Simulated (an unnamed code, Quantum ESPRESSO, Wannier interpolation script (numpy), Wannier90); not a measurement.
# Berry curvature and Hall response of 1 ML V on Ir(111), fcc site, 1 substrate layers, part 2 of 3

Aim: the intrinsic anomalous Hall and Nernst conductivities of 1 ML V on Ir(111), fcc site, 1 substrate layers, and how far they are converged.

Quantum ESPRESSO and Wannier90; PBE, plane waves, spinors with spin–orbit coupling; Wannier interpolation.

So far. Step 2 (SCF on spinors): The run ends ferromagnetic; some typed moments changed sign, turned or fell under 0.15 μB.

### Step 7. Check of the interpolation

Level of this step: PBE plane-wave DFT on spinors with spin-orbit coupling, PseudoDojo norm-conserving fully relativistic potentials; Wannier interpolation (Wannier90).

Before any sum the model is held against the path.

Input file w.win:

```
(the same file with)
geninterp = true
```

Started as:

```console
$ OMP_NUM_THREADS=1 postw90.x w > geninterp.out
```

Output:

```text
[excerpt: banners, tables of k-points and intermediate centres left out]
                                    SYSTEM
                                    ------
                              Lattice Vectors (Ang)
                    a_1     2.709068   0.000000   0.000000
                    a_2    -1.354534   2.346121   0.000000
                    a_3     0.000000   0.000000  16.194120
                   Unit Cell Volume:     102.92661  (Ang^3)
                        Reciprocal-Space Vectors (Ang^-1)
                    b_1     2.319316   1.339058  -0.000000
                    b_2     0.000000   2.678116   0.000000
                    b_3     0.000000  -0.000000   0.387992
 *----------------------------------------------------------------------------*
 |   Site       Fractional Coordinate          Cartesian Coordinate (Ang)     |
 +----------------------------------------------------------------------------+
 | ir   1   0.00000   0.00000   0.43226   |    0.00000   0.00000   7.00001    |
 | v    1   0.66667   0.33333   0.56774   |    1.35454   0.78204   9.19411    |
 *----------------------------------------------------------------------------*
 *-------------------------------- POSTW90 -----------------------------------*
 |  Number of Wannier Functions               :                36             |
 |  Number of electrons per state             :                 1             |
 |  Scissor shift applied to conduction bands :             0.000             |
 |  Number of valence bands                   :       not defined             |
 |  Fermi energy (eV)                         :             0.000             |
 |  Output verbosity (1=low, 5=high)          :                 1             |
 |  Timing Level (1=low, 5=high)              :                 1             |
[... cut ...]
 *----------------------------------------------------------------------------*
 *----------------------------------------------------------------------------*
 *------------------------Generic Band Interpolation--------------------------*
 |  Compute Properties at given k-points      :                 T             |
 |  Calculate band gradients                  :                 F             |
 |  Write data into a single file             :                 T             |
 *----------------------------------------------------------------------------*
 *---------------------------------- K-MESH ----------------------------------*
 +----------------------------------------------------------------------------+
 |                    Distance to Nearest-Neighbour Shells                    |
 |                    ------------------------------------                    |
 |          Shell             Distance (Ang^-1)          Multiplicity         |
 |          -----             -----------------          ------------         |
 +----------------------------------------------------------------------------+
 | The b-vectors are chosen automatically                                     |
 | The following shells are used:                       1,  2                 |
 +----------------------------------------------------------------------------+
 |                        Shell   # Nearest-Neighbours                        |
 |                        -----   --------------------                        |
 |                          1               2                                 |
 |                          2               6                                 |
 +----------------------------------------------------------------------------+
 | Completeness relation is fully satisfied [Eq. (B1), PRB 56, 12847 (1997)]  |
 +----------------------------------------------------------------------------+
 |                  b_k Vectors (Ang^-1) and Weights (Ang^2)                  |
 |                  ----------------------------------------                  |
 |            No.         b_k(x)      b_k(y)      b_k(z)        w_b           |
 |            ---        --------------------------------     --------        |
 +----------------------------------------------------------------------------+
 |                           b_k Directions (Ang^-1)                          |
 |                           -----------------------                          |
 |            No.           x           y           z                         |
 |            ---        --------------------------------                     |
 +----------------------------------------------------------------------------+
 Reading restart information from file w.chk :
 written on   at 20:36:30 ... done
 *---------------------------------------------------------------------------*
 |                      Generic Band Interpolation routines                  |
 *---------------------------------------------------------------------------*
 |                                All done.                                  |
 *---------------------------------------------------------------------------*
 *===========================================================================*
 *===========================================================================*
 All done: postw90 exiting
```

Wannier model against the run's bands. The electronic bands at the labelled points (eV, zero at the Fermi level; # counts the bands kept):

| point | #10 | #11 | #12 | #13 | #14 | #15 | #16 | #17 |
| --- | --- | --- | --- | --- | --- | --- | --- | --- |
| Γ | -2.08 | -1.10 | -0.67 | -0.50 | -0.48 | -0.22 | -0.09 | 0.18 |
| halfway | -1.28 | -1.09 | -0.92 | -0.81 | -0.65 | -0.37 | -0.12 | 0.07 |
| M | -1.12 | -0.40 | 0.08 | 0.32 | 0.74 | 1.25 | 1.73 | 1.83 |
| halfway | -1.39 | -1.11 | -0.60 | -0.53 | 0.36 | 0.82 | 1.26 | 1.30 |
| K | -2.49 | -0.92 | -0.83 | 0.05 | 0.11 | 0.48 | 0.78 | 1.18 |
| halfway | -1.32 | -1.28 | -0.75 | -0.71 | -0.18 | -0.02 | 0.04 | 0.21 |
| Γ | -2.08 | -1.10 | -0.67 | -0.50 | -0.48 | -0.22 | -0.09 | 0.18 |

The same for DFT:

| point | #10 | #11 | #12 | #13 | #14 | #15 | #16 | #17 |
| --- | --- | --- | --- | --- | --- | --- | --- | --- |
| Γ | -2.08 | -1.10 | -0.67 | -0.50 | -0.48 | -0.22 | -0.09 | 0.18 |
| M | -1.12 | -0.40 | 0.08 | 0.32 | 0.74 | 1.25 | 1.73 | 1.83 |
| K | -2.49 | -0.92 | -0.83 | 0.05 | 0.11 | 0.48 | 0.78 | 1.18 |
| Γ | -2.08 | -1.10 | -0.67 | -0.50 | -0.48 | -0.22 | -0.09 | 0.18 |

This step gave:

* miss along the path near the Fermi energy, r.m.s.: 0.0063 eV
* miss along the path near the Fermi energy, largest: 0.0509 eV

### Step 8. Hall conductivity by postw90

postw90 sums the same curvature point by point at zero temperature, here on a coarse mesh as a check of size and sign.

Input file w.win:

```
(the same file with)
berry = true
berry_task = ahc
berry_kmesh = 54 54 1
fermi_energy_min = 1.4288
fermi_energy_max = 3.4288
fermi_energy_step = 0.1
```

Started as:

```console
$ OMP_NUM_THREADS=1 mpirun -n 2 postw90.x w > ahc.out
```

Output:

```text
[excerpt: banners, tables of k-points and intermediate centres left out]
                                    SYSTEM
                                    ------
                              Lattice Vectors (Ang)
                    a_1     2.709068   0.000000   0.000000
                    a_2    -1.354534   2.346121   0.000000
                    a_3     0.000000   0.000000  16.194120
                   Unit Cell Volume:     102.92661  (Ang^3)
                        Reciprocal-Space Vectors (Ang^-1)
                    b_1     2.319316   1.339058  -0.000000
                    b_2     0.000000   2.678116   0.000000
                    b_3     0.000000  -0.000000   0.387992
 *----------------------------------------------------------------------------*
 |   Site       Fractional Coordinate          Cartesian Coordinate (Ang)     |
 +----------------------------------------------------------------------------+
 | ir   1   0.00000   0.00000   0.43226   |    0.00000   0.00000   7.00001    |
 | v    1   0.66667   0.33333   0.56774   |    1.35454   0.78204   9.19411    |
 *----------------------------------------------------------------------------*
 *-------------------------------- POSTW90 -----------------------------------*
 |  Number of Wannier Functions               :                36             |
 |  Number of electrons per state             :                 1             |
 |  Scissor shift applied to conduction bands :             0.000             |
 |  Number of valence bands                   :       not defined             |
 |  Fermi energy     :      21 steps from    1.429 to    3.429 eV             |
 |  Output verbosity (1=low, 5=high)          :                 1             |
 |  Timing Level (1=low, 5=high)              :                 1             |
[... cut ...]
 ==========    -4.8947    -2.2979   391.8438
 Fermi energy (ev):    2.4288
  Points triggering refinement:  114( 3.91%)
 AHC (S/cm)       x          y          z
 ==========    -4.9425     7.3884    -5.3952
 Fermi energy (ev):    2.5288
  Points triggering refinement:   88( 3.02%)
 AHC (S/cm)       x          y          z
 ==========   -10.1121     0.1841  -128.4888
 Fermi energy (ev):    2.6288
  Points triggering refinement:    0( 0.00%)
 AHC (S/cm)       x          y          z
 ==========     1.3600    -3.0410    83.7760
 Fermi energy (ev):    2.7288
  Points triggering refinement:   20( 0.69%)
 AHC (S/cm)       x          y          z
 ==========    -0.5300     0.7636    28.5570
 Fermi energy (ev):    2.8288
  Points triggering refinement:    0( 0.00%)
 AHC (S/cm)       x          y          z
 ==========    -0.4222     0.2334   -31.5808
 Fermi energy (ev):    2.9288
  Points triggering refinement:    0( 0.00%)
 AHC (S/cm)       x          y          z
 ==========    -3.1818     0.1829   -18.3586
 Fermi energy (ev):    3.0288
  Points triggering refinement:   16( 0.55%)
 AHC (S/cm)       x          y          z
 ==========     0.4166    -0.5591  -351.3377
 Fermi energy (ev):    3.1288
  Points triggering refinement:   25( 0.86%)
 AHC (S/cm)       x          y          z
 ==========    -3.5892    -0.2365  -258.9254
 Fermi energy (ev):    3.2288
  Points triggering refinement:   67( 2.30%)
 AHC (S/cm)       x          y          z
 ==========     0.0963     2.5508  -234.8848
 Fermi energy (ev):    3.3288
  Points triggering refinement:   77( 2.64%)
 AHC (S/cm)       x          y          z
 ==========     0.8253     1.8009  -228.7791
 Fermi energy (ev):    3.4288
  Points triggering refinement:   99( 3.40%)
 AHC (S/cm)       x          y          z
 ==========    -2.8679    -3.6783  -247.9538
 *===========================================================================*
 *===========================================================================*
 All done: postw90 exiting
```

Hardware: 2 MPI ranks.

T = 0 K, mesh [54, 54, 1]. The anomalous Hall conductivity, xy by shift of the Fermi energy, zero at the Fermi energy typed for the model:

| shift of the Fermi energy (eV) | anomalous Hall conductivity, xy (e²/h) |
| --- | --- |
| -1.000 | -3.44 |
| -0.900 | 0.262 |
| -0.800 | 0.619 |
| -0.700 | 0.461 |
| -0.600 | -0.985 |
| -0.500 | 1.71 |
| -0.400 | 1.91 |
| -0.300 | 1.35 |
| -0.200 | 1.76 |
| -0.100 | 1.64 |
| 0.000 | -0.023 |
| 0.100 | -0.537 |
| 0.200 | 0.35 |
| 0.300 | 0.12 |
| 0.400 | -0.132 |
| 0.500 | -0.077 |
| 0.600 | -1.47 |
| 0.700 | -1.08 |
| 0.800 | -0.982 |
| 0.900 | -0.956 |
| 1.000 | -1.04 |

The scan is centred on the Fermi energy typed for the model. At zero temperature and on this coarse mesh it is a rough check: at zero shift it gives -0.023 against -0.192 from the script's dense sum, whose Fermi energy is moved by +17 meV.

(Part 2 of 3 ends here.)

[Logs and program files are shortened in this print: banners, set-up blocks, solver, clock and traceback lines can be left out without a mark of their own.]

[Logs are printed without paths, hosts, clocks, repeated set-up lines and the standing remarks that a program may print on its own settings, such as how far it seeks lower states.]

[Hosts, paths, dates, database ids (printed as entryN), source tags and the programs' standing remarks are cut or masked in the printed files.]

[Where a cell is said to come from a database of computed structures, the database is the Materials Project.]

[Lattice constants of own cells that a recipe calls measured were typed without a cited source.]

[This study's Quantum ESPRESSO runs used version 7.5.]
